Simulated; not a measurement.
# What GeN (built on the sites of a database entry of SnAs) distorts into, part 2 of 3

Which phase does GeN (built on the sites of a database entry of SnAs) fall into along its unstable mode, and how much energy does it gain?

DFT RPBE, scalar-relativistic, plane waves, PAW.

So far, highest frequency on the path or at a solved wavevector (cm⁻¹): step 2 (phonons on a q mesh) 339. Also lowest frequency on the path (cm⁻¹): step 2 -375.

The structure was built from a prototype and need not be the compound's stable phase.

### 5. Energy along the mode, all amplitudes (two of the runs are shown above)

An imaginary frequency means negative curvature, so the energy should fall and then rise again as anharmonic terms take over.

Numbers from this step:

```yaml
depth_at_the_lowest_point_sampled: 16.95 meV/atom
largest_atomic_shift_at_that_point: 0.32 Å
```

The energy from the parent by largest atomic shift:

```
largest atomic shift (Å)  energy from the parent (meV/atom)
                   0.000                                  0
                   0.040                             -0.804
                   0.080                              -3.01
                   0.140                              -8.07
                   0.220                              -14.8
                   0.320                              -17.0
                   0.450                               4.09
```

Displacement at unit largest shift by atom:

```csv
atom,x (Å),y (Å),z (Å),size
Ge1,0.07,-0.09,0.09,0.15
Ge2,-0.07,0.09,-0.09,0.15
Ge3,-0.07,0.09,-0.09,0.15
Ge4,0.07,-0.09,0.09,0.15
N5,0.00,0.00,0.00,0.00
N6,0.37,0.66,-0.66,1.00
N7,0.00,0.00,0.00,0.00
N8,-0.37,-0.66,0.66,1.00
```

The lowest of the steps tried is at 0.32 Å, 17.0 meV/atom below the parent; the bottom of the well need not coincide with a step.

### 6. Relaxation from the frozen mode

Starting from the lowest point found, all atoms and the cell are let go, so that strain and other modes of the same symmetry can join in.

File input.yaml:

```yaml
crystal:
  lattice:
    - [0.0, -2.2600334388, -2.2600334388]
    - [4.5200668776, 2.2600334388, -2.2600334388]
    - [2.2600334388, -4.5200668776, 2.2600334388]
  atoms:
    - { symbol: Ge, position: [0.7455405279, 0.7504136269, 0.5089189442] }
    - { symbol: Ge, position: [0.5044594721, 0.4995863731, -0.0089189442] }
    - { symbol: Ge, position: [0.2544594721, 0.2495863731, 0.4910810558] }
    - { symbol: Ge, position: [-0.0044594721, 0.0004136269, 0.0089189442] }
    - { symbol: "N", position: [0.625, 0.125, 0.75] }
    - { symbol: "N", position: [0.3917097252, 0.9178920646, 0.2165805496] }
    - { symbol: "N", position: [0.125, 0.625, 0.75] }
    - { symbol: "N", position: [0.8582902748, 0.3321079354, 0.2834194504] }
kpoints:
  mp_grid: { grid: [10, 6, 10] }
hamiltonian:
  xc: rpbe
scf:
  occupations: { method: methfessel_paxton, width: 0.15 }
output:
  forces: true
  stress: true
  eigenvalues: true
relax:
  adjacent_minimum: "off"
  f_tol: 0.002
  max_steps: 120
  cell: { stress_tol: 0.03 }
```

Run with:

```sh
$ dft run input.yaml --threads 4 --pin off --max-ram 7168MiB --backend cpu --events-out ev --progress --plain --runs-dir out
```

Numbers of over 12 decimals in the logs are rounded to 6 here.

The log of the run:

```text
[...]
Crystal: 8 atoms, lattice volume = 92.350 Å³
Basis set: ecut = 420 eV, 1817 PW (Γ), exchange–correlation on 48×80×80 points (8 copies of the dense FFT grid, shifted against one another)
Bands: 46, of which v1, the nominal top of the filled ones, is band 38 counted from 1 (37 counted from 0)
Symmetry: 4 space group operations
[...]
k-points: 172 of 600
[...]
SCF iter   1: F=—  HF=-18739.278884 eV  |F-HF|=—  |Δ(HF+E_count)|=         —  Δρ=5.15e-3  dr2=2.15e-2  ethr=1.77e-3  ⟨swp⟩=5.6  Hψ=28974  notcnv=0
[...]
SCF iter   8: F=-18739.274153 eV  HF=-18739.274153 eV  |F-HF|=1.93e-8  |Δ(HF+E_count)|=   8.98e-8  S|Δr|=    0.00e0  Δρ=4.80e-6  dr2=2.63e-8  ethr=1.32e-10  ⟨swp⟩=8.0  Hψ=30232  notcnv=0
SCF 1 converged in 8 iterations: F = -18739.274153 eV  dr2 = 2.63e-8
[...]
relax step   1: F+E_penalty+E_count = -18739.27415258 eV  Δ(F+E_penalty+E_count) = +0.000e0 eV  max|allowed force component| = 5.529e-1 eV/Å  Δτ_max = 0.0000 Å  P = +2.704 GPa  Ω = 92.350 Å³  (8 SCF iters, dr2 threshold 1.00e-7 eV, accepted)
Crystal: 8 atoms, lattice volume = 94.182 Å³
Basis set: ecut = 420 eV, 1839 PW (Γ), exchange–correlation on 48×80×80 points (8 copies of the dense FFT grid, shifted against one another)
[...]
iter 1 solved again at ethr=2.43e-5 eV; its pass at ethr=3.10e-3 eV (dr2=1.84e-2 eV) is discarded
[...]
SCF iter   6: F=-18739.403200 eV  HF=-18739.403200 eV  |F-HF|=8.69e-9  |Δ(HF+E_count)|=   1.54e-6  S|Δr|=    0.00e0  Δρ=2.54e-5  dr2=7.89e-7  ethr=1.05e-9  ⟨swp⟩=3.1  Hψ=32399  notcnv=0
SCF 2 converged in 6 iterations: F = -18739.403200 eV  dr2 = 7.89e-7
relax step   2: F+E_penalty+E_count = -18739.40319951 eV  Δ(F+E_penalty+E_count) = -1.290e-1 eV  max|allowed force component| = 3.288e-1 eV/Å  Δτ_max = 0.0295 Å  P = -0.302 GPa  Ω = 94.182 Å³  energy of the carried Pulay correction = -4.077e-3 eV  (6 SCF iters, dr2 threshold 8.00e-7 eV, accepted)
Crystal: 8 atoms, lattice volume = 94.973 Å³
Basis set: ecut = 420 eV, 1859 PW (Γ), exchange–correlation on 48×80×80 points (8 copies of the dense FFT grid, shifted against one another)
[...]
SCF iter   6: F=-18739.445464 eV  HF=-18739.445464 eV  |F-HF|=1.50e-7  |Δ(HF+E_count)|=   1.50e-7  S|Δr|=    0.00e0  Δρ=1.46e-5  dr2=3.52e-7  ethr=1.05e-9  ⟨swp⟩=3.6  Hψ=30808  notcnv=0
SCF 3 converged in 6 iterations: F = -18739.445464 eV  dr2 = 3.52e-7
relax step   3: F+E_penalty+E_count = -18739.44546398 eV  Δ(F+E_penalty+E_count) = -4.226e-2 eV  max|allowed force component| = 3.846e-1 eV/Å  Δτ_max = 0.0226 Å  P = -0.827 GPa  Ω = 94.973 Å³  energy of the carried Pulay correction = -5.814e-3 eV  (6 SCF iters, dr2 threshold 8.00e-7 eV, accepted)
[... from here on, the SCF cycles and remarks between the steps are left out ...]
relax step   4: F+E_penalty+E_count = -18739.53930196 eV  Δ(F+E_penalty+E_count) = -9.384e-2 eV  max|allowed force component| = 1.968e-1 eV/Å  Δτ_max = 0.0730 Å  P = +0.711 GPa  Ω = 95.185 Å³  energy of the carried Pulay correction = -6.275e-3 eV  (7 SCF iters, dr2 threshold 8.00e-7 eV, accepted)
relax step   5: F+E_penalty+E_count = -18739.66601176 eV  Δ(F+E_penalty+E_count) = -1.267e-1 eV  max|allowed force component| = 3.518e-1 eV/Å  Δτ_max = 0.1015 Å  P = -0.481 GPa  Ω = 97.034 Å³  energy of the carried Pulay correction = -1.027e-2 eV  (8 SCF iters, dr2 threshold 8.00e-7 eV, accepted)
relax step   6: F+E_penalty+E_count = -18739.83631622 eV  Δ(F+E_penalty+E_count) = -1.703e-1 eV  max|allowed force component| = 7.781e-1 eV/Å  Δτ_max = 0.1670 Å  P = +2.970 GPa  Ω = 98.401 Å³  energy of the carried Pulay correction = -1.317e-2 eV  (8 SCF iters, dr2 threshold 8.00e-7 eV, accepted)
relax step   7: F+E_penalty+E_count = -18740.31032630 eV  Δ(F+E_penalty+E_count) = -4.740e-1 eV  max|allowed force component| = 8.559e-1 eV/Å  Δτ_max = 0.1949 Å  P = -1.538 GPa  Ω = 100.113 Å³  energy of the carried Pulay correction = -1.674e-2 eV  (8 SCF iters, dr2 threshold 8.00e-7 eV, accepted)
relax step   8: F+E_penalty+E_count = -18740.77199175 eV  Δ(F+E_penalty+E_count) = -4.617e-1 eV  max|allowed force component| = 5.635e-1 eV/Å  Δτ_max = 0.1926 Å  P = -0.198 GPa  Ω = 99.491 Å³  energy of the carried Pulay correction = -1.545e-2 eV  (9 SCF iters, dr2 threshold 8.00e-7 eV, accepted)
relax step   9: F+E_penalty+E_count = -18740.79929349 eV  Δ(F+E_penalty+E_count) = -2.730e-2 eV  max|allowed force component| = 8.047e-1 eV/Å  Δτ_max = 0.1944 Å  P = +2.673 GPa  Ω = 100.411 Å³  energy of the carried Pulay correction = -1.736e-2 eV  (6 SCF iters, dr2 threshold 8.00e-7 eV, accepted)
relax step  10: F+E_penalty+E_count = -18740.85985358 eV  Δ(F+E_penalty+E_count) = -6.056e-2 eV  max|allowed force component| = 5.742e-1 eV/Å  Δτ_max = 0.0426 Å  P = +1.673 GPa  Ω = 99.968 Å³  energy of the carried Pulay correction = -1.644e-2 eV  (5 SCF iters, dr2 threshold 8.00e-7 eV, accepted)
relax step  11: F+E_penalty+E_count = -18740.64546155 eV  Δ(F+E_penalty+E_count) = +2.144e-1 eV  max|allowed force component| = 8.602e-1 eV/Å  Δτ_max = 0.1346 Å  P = +2.643 GPa  Ω = 97.431 Å³  energy of the carried Pulay correction = -1.111e-2 eV  (9 SCF iters, dr2 threshold 8.00e-7 eV, rejected (line search))
relax step  12: F+E_penalty+E_count = -18740.90960435 eV  Δ(F+E_penalty+E_count) = -4.975e-2 eV  max|allowed force component| = 7.097e-2 eV/Å  Δτ_max = 0.0698 Å  P = -0.102 GPa  Ω = 100.017 Å³  energy of the carried Pulay correction = -1.654e-2 eV  (11 SCF iters, accepted)
relax step  13: F+E_penalty+E_count = -18740.91026004 eV  Δ(F+E_penalty+E_count) = -6.557e-4 eV  max|allowed force component| = 2.920e-2 eV/Å  Δτ_max = 0.0057 Å  P = +0.095 GPa  Ω = 100.003 Å³  energy of the carried Pulay correction = -1.652e-2 eV  (5 SCF iters, dr2 threshold 3.15e-7 eV, accepted)
relax step  14: F+E_penalty+E_count = -18740.91039757 eV  Δ(F+E_penalty+E_count) = -1.375e-4 eV  max|allowed force component| = 1.385e-3 eV/Å  Δτ_max = 0.0015 Å  P = -0.008 GPa  Ω = 100.005 Å³  energy of the carried Pulay correction = -1.652e-2 eV  (4 SCF iters, dr2 threshold 1.25e-7 eV, accepted)
relax step  15: F+E_penalty+E_count = -18741.16486394 eV  Δ(F+E_penalty+E_count) = -2.545e-1 eV  max|allowed force component| = 1.868e-2 eV/Å  Δτ_max = 0.0000 Å  P = +2.800 GPa  Ω = 100.005 Å³  stress off target by 7.20e0 GPa  SCF on the basis re-selected at this cell (its energy is not comparable with the rows above)  (10 SCF iters)
relax step  16: F+E_penalty+E_count = -18741.27960377 eV  Δ(F+E_penalty+E_count) = -1.147e-1 eV  max|allowed force component| = 1.185e-1 eV/Å  Δτ_max = 0.0608 Å  P = +0.800 GPa  Ω = 103.240 Å³  energy of the carried Pulay correction = -7.260e-3 eV  (6 SCF iters, dr2 threshold 8.00e-7 eV, accepted)
relax step  17: F+E_penalty+E_count = -18741.31842031 eV  Δ(F+E_penalty+E_count) = -3.882e-2 eV  max|allowed force component| = 1.229e-1 eV/Å  Δτ_max = 0.0850 Å  P = +0.155 GPa  Ω = 106.475 Å³  energy of the carried Pulay correction = -1.453e-2 eV  (6 SCF iters, dr2 threshold 8.00e-7 eV, accepted)
relax step  18: F+E_penalty+E_count = -18741.32294780 eV  Δ(F+E_penalty+E_count) = -4.527e-3 eV  max|allowed force component| = 4.848e-2 eV/Å  Δτ_max = 0.0080 Å  P = +0.040 GPa  Ω = 106.399 Å³  energy of the carried Pulay correction = -1.437e-2 eV  (5 SCF iters, dr2 threshold 8.00e-7 eV, accepted)
relax step  19: F+E_penalty+E_count = -18741.32245786 eV  Δ(F+E_penalty+E_count) = +4.899e-4 eV  max|allowed force component| = 3.372e-2 eV/Å  Δτ_max = 0.0078 Å  P = -0.105 GPa  Ω = 106.815 Å³  energy of the carried Pulay correction = -1.520e-2 eV  (4 SCF iters, dr2 threshold 7.11e-7 eV, accepted)
relax step  20: F+E_penalty+E_count = -18741.32342916 eV  Δ(F+E_penalty+E_count) = -9.713e-4 eV  max|allowed force component| = 1.580e-2 eV/Å  Δτ_max = 0.0060 Å  P = +0.007 GPa  Ω = 106.582 Å³  energy of the carried Pulay correction = -1.473e-2 eV  (5 SCF iters, dr2 threshold 2.22e-7 eV, accepted)
relax step  21: F+E_penalty+E_count = -18741.32344841 eV  Δ(F+E_penalty+E_count) = -1.925e-5 eV  max|allowed force component| = 2.772e-3 eV/Å  Δτ_max = 0.0008 Å  P = -0.004 GPa  Ω = 106.579 Å³  energy of the carried Pulay correction = -1.473e-2 eV  (4 SCF iters, dr2 threshold 1.56e-8 eV, accepted)
relax step  22: F+E_penalty+E_count = -18741.32344527 eV  Δ(F+E_penalty+E_count) = +3.141e-6 eV  max|allowed force component| = 1.195e-3 eV/Å  Δτ_max = 0.0002 Å  P = +0.001 GPa  Ω = 106.581 Å³  energy of the carried Pulay correction = -1.473e-2 eV  (4 SCF iters, dr2 threshold 4.80e-10 eV, accepted)
relax step  23: F+E_penalty+E_count = -18741.35878730 eV  Δ(F+E_penalty+E_count) = -3.534e-2 eV  max|allowed force component| = 7.274e-3 eV/Å  Δτ_max = 0.0000 Å  P = +0.457 GPa  Ω = 106.581 Å³  stress off target by 1.03e0 GPa  SCF on the basis re-selected at this cell (its energy is not comparable with the rows above)  (9 SCF iters)
relax step  24: F+E_penalty+E_count = -18741.36025551 eV  Δ(F+E_penalty+E_count) = -1.468e-3 eV  max|allowed force component| = 8.848e-2 eV/Å  Δτ_max = 0.0375 Å  P = +0.265 GPa  Ω = 108.151 Å³  energy of the carried Pulay correction = -3.530e-3 eV  (5 SCF iters, dr2 threshold 8.00e-7 eV, accepted)
relax step  25: F+E_penalty+E_count = -18741.36121480 eV  Δ(F+E_penalty+E_count) = -9.593e-4 eV  max|allowed force component| = 1.857e-2 eV/Å  Δτ_max = 0.0074 Å  P = +0.039 GPa  Ω = 108.184 Å³  energy of the carried Pulay correction = -3.610e-3 eV  (4 SCF iters, dr2 threshold 8.00e-7 eV, accepted)
relax step  26: F+E_penalty+E_count = -18741.36102454 eV  Δ(F+E_penalty+E_count) = +1.903e-4 eV  max|allowed force component| = 4.704e-3 eV/Å  Δτ_max = 0.0026 Å  P = -0.002 GPa  Ω = 108.284 Å³  energy of the carried Pulay correction = -3.853e-3 eV  (4 SCF iters, dr2 threshold 5.20e-8 eV, accepted)
relax step  27: F+E_penalty+E_count = -18741.36106427 eV  Δ(F+E_penalty+E_count) = -3.973e-5 eV  max|allowed force component| = 6.839e-4 eV/Å  Δτ_max = 0.0009 Å  P = +0.001 GPa  Ω = 108.277 Å³  energy of the carried Pulay correction = -3.836e-3 eV  (4 SCF iters, dr2 threshold 1.64e-8 eV, accepted)
relax step  28: F+E_penalty+E_count = -18741.36541375 eV  Δ(F+E_penalty+E_count) = -4.349e-3 eV  max|allowed force component| = 1.267e-3 eV/Å  Δτ_max = 0.0000 Å  P = +0.011 GPa  Ω = 108.277 Å³  stress off target by 8.14e-2 GPa  SCF on the basis re-selected at this cell (its energy is not comparable with the rows above)  (8 SCF iters)
relax step  29: F+E_penalty+E_count = -18741.36521317 eV  Δ(F+E_penalty+E_count) = +2.006e-4 eV  max|allowed force component| = 9.451e-4 eV/Å  Δτ_max = 0.0028 Å  P = +0.005 GPa  Ω = 108.398 Å³  energy of the carried Pulay correction = -2.569e-4 eV  (5 SCF iters, dr2 threshold 1.66e-8 eV, accepted)
[...]
SCF iter   6: F=-18741.365483 eV  HF=-18741.365483 eV  |F-HF|=0.00e0  |Δ(HF+E_count)|=  6.55e-11  S|Δr|=    0.00e0  Δρ=1.57e-7  dr2=2.50e-11  ethr=1.00e-12  ⟨swp⟩=5.2  Hψ=39590  notcnv=0
SCF 30 converged in 6 iterations: F = -18741.365483 eV  dr2 = 2.50e-11
relax step  30: F+E_penalty+E_count = -18741.36548331 eV  Δ(F+E_penalty+E_count) = -2.701e-4 eV  max|allowed force component| = 9.592e-4 eV/Å  Δτ_max = 0.0000 Å  P = +0.006 GPa  Ω = 108.398 Å³  stress off target by 1.62e-2 GPa  SCF on the basis re-selected at this cell (its energy is not comparable with the rows above)  (6 SCF iters)
[...]
SCF converged after 6 iterations
[...]
Free energy (F): -18741.365483 eV
[...]
Internal energy: -18741.365900 eV  (E = F + TS)
E sigma→0 (E₀):  -18741.365587 eV
Entropy (-TS):   0.000417 eV (0.052 meV/atom)
Fermi energy:    9.897888 eV
[...]
--- Forces (eV/Å), atoms counted from 1 ---
  atom   1  Ge    -0.00008545     0.00090265    -0.00090265
  atom   2  Ge     0.00008545    -0.00090265     0.00090265
  atom   3  Ge    -0.00095924     0.00084928    -0.00084928
  atom   4  Ge     0.00095924    -0.00084928     0.00084928
  atom   5  N      0.00000000     0.00000000     0.00000000
  atom   6  N     -0.00058514     0.00057211    -0.00057211
  atom   7  N      0.00000000     0.00000000     0.00000000
  atom   8  N      0.00058514    -0.00057211     0.00057211
  max |Σ_I F_I| component: 1.08e-19 eV/Å
--- Stress (GPa, compression-positive) ---
        0.006725       0.007702      -0.007702
        0.007702       0.005193       0.001497
       -0.007702       0.001497       0.005193
  P = ⅓ Tr σ = 0.0057 GPa (0.057 kbar)
--- Band table (eV; the first three rows and the last of 172) ---
  k-point 0: bands = [... 34 lower, 7.2309, 8.2328, 8.5712, 9.7472, 11.9066, 12.2098, 12.8597, 13.3174, ... 4 higher]
  k-point 1: bands = [... 34 lower, 7.3034, 8.0481, 8.5562, 9.9734, 11.3646, 12.4002, 13.0055, 13.1867, ... 4 higher]
  k-point 2: bands = [... 34 lower, 7.5095, 7.7206, 8.5116, 10.4097, 10.5843, 12.2403, 13.0558, 13.4778, ... 4 higher]
  k-point 171: bands = [... 34 lower, 7.1538, 7.8954, 7.9762, 8.4080, 9.2432, 11.8160, 12.6407, 12.9741, ... 4 higher]
--- Relaxed structure (26 steps of the walk, 25 accepted, 4 SCFs on fresh bases) ---
  F+E_penalty+E_count = -18741.36548331 eV   max|allowed force component| = 9.592e-4 eV/Å   (the final SCF, on the basis selected at the relaxed cell)
  cell:  # Å, volume = 108.3981 Å³
    - [-5.551115123125783e-17, -2.088649, -2.088649]
    - [5.770032, 3.208056, -3.208056]
    - [1.651810, -4.623202, 2.534554]
  atoms:
    - { symbol: Ge, position: [0.768267, 0.574207, 0.463465] }
    - { symbol: Ge, position: [0.481733, 0.675793, 0.036535] }
    - { symbol: Ge, position: [0.247116, 0.174671, 0.505767] }
    - { symbol: Ge, position: [0.00288375, 0.075329, -0.0057675] }
    - { symbol: N, position: [0.625000, 0.125000, 0.75] }
    - { symbol: N, position: [0.424262, 0.959709, 0.151476] }
    - { symbol: N, position: [0.125000, 0.625000, 0.750000] }
    - { symbol: N, position: [0.825738, 0.290291, 0.348524] }
```

The job ended after 7.2 min (4 threads of Arm Neoverse V1, shared host; peak memory 0.92 GiB; 29 min of CPU time).

Step by step (22 of 30):

| step | energy less that of the first step (eV) | largest force component (eV/Å) | pressure (GPa) | volume (Å³) |
| --- | --- | --- | --- | --- |
| 1 | 0.0000 | 0.5529 | 2.70 | 92.35 |
| 2 | -0.1290 | 0.3288 | -0.30 | 94.18 |
| 4 | -0.2651 | 0.1968 | 0.71 | 95.18 |
| 5 | -0.3919 | 0.3518 | -0.48 | 97.03 |
| 7 | -1.0362 | 0.8559 | -1.54 | 100.11 |
| 8 | -1.4978 | 0.5635 | -0.20 | 99.49 |
| 9 | -1.5251 | 0.8047 | 2.67 | 100.41 |
| 11 | -1.3713 | 0.8602 | 2.64 | 97.43 |
| 12 | -1.6355 | 0.0710 | -0.10 | 100.02 |
| 13 | -1.6361 | 0.0292 | 0.09 | 100.00 |
| 15* | -1.8907 | 0.0187 | 2.80 | 100.01 |
| 16 | -2.0055 | 0.1185 | 0.80 | 103.24 |
| 18 | -2.0488 | 0.0485 | 0.04 | 106.40 |
| 19 | -2.0483 | 0.0337 | -0.10 | 106.82 |
| 20 | -2.0493 | 0.0158 | 0.01 | 106.58 |
| 22 | -2.0493 | 0.0012 | 0.00 | 106.58 |
| 23* | -2.0846 | 0.0073 | 0.46 | 106.58 |
| 24 | -2.0861 | 0.0885 | 0.27 | 108.15 |
| 26 | -2.0869 | 0.0047 | 0.00 | 108.28 |
| 27 | -2.0869 | 0.0007 | 0.00 | 108.28 |
| 29 | -2.0911 | 0.0009 | 0.01 | 108.40 |
| 30* | -2.0913 | 0.0010 | 0.01 | 108.40 |

Relaxation steps marked * repeat the geometry before them on a plane-wave basis chosen anew for their cell, so energy and pressure can jump there. Other such steps can lie between the rows shown. Relaxation step 11 was tried and not accepted.

Forces are held to the 4 operations that the run works with; a distortion that breaks them can't arise in this run.

| cell as run | before | after | change |
| --- | --- | --- | --- |
| a (Å) | 3.196 | 2.954 | -7.6 % |
| b (Å) | 5.536 | 7.340 | +32.6 % |
| c (Å) | 5.536 | 5.525 | -0.2 % |
| α (°) | 99.59 | 109.34 | +9.8 % |
| β (°) | 73.22 | 74.50 | +1.7 % |
| volume (Å³/atom) | 11.54 | 13.55 | +17.4 % |

The atoms that moved most (Å, as changes of fractional coordinates times the final cell):

| atom | dx | dy | dz | length |
| --- | --- | --- | --- | --- |
| Ge1 | -1.092 | -0.403 | 0.403 | 1.231 |
| Ge2 | 1.092 | 0.403 | -0.403 | 1.231 |
| Ge3 | -0.408 | -0.293 | 0.293 | 0.581 |
| Ge4 | 0.408 | 0.293 | -0.293 | 0.581 |
| N8 | -0.134 | -0.367 | 0.367 | 0.536 |
| N6 | 0.134 | 0.367 | -0.367 | 0.536 |

The relaxed structure:

```
Ge N
1.0
     0.00000   -2.08865   -2.08865
     5.77003    3.20806   -3.20806
     1.65181   -4.62320    2.53455
Ge N
4 4
Direct
  0.76827 0.57421 0.46347
  0.48173 0.67579 0.03653
  0.24712 0.17467 0.50577
  0.00288 0.07533 0.99423
  0.62500 0.12500 0.75000
  0.42426 0.95971 0.15148
  0.12500 0.62500 0.75000
  0.82574 0.29029 0.34852
```

This step gave:

```
pressure        : 0.005704 GPa
volume per atom : 13.55 Å³
```

The distorted start has space group C2/m; the relaxation ends in C2/m.

(Continued in part 3 of 3.)

[Logs are printed without paths, hosts, clocks, repeated set-up lines and the standing remarks that a program may print on its own settings, such as how far it seeks lower states.]

[Hosts, paths, dates, database ids (printed as entryN), source tags and the programs' standing remarks are cut or masked in the printed files.]
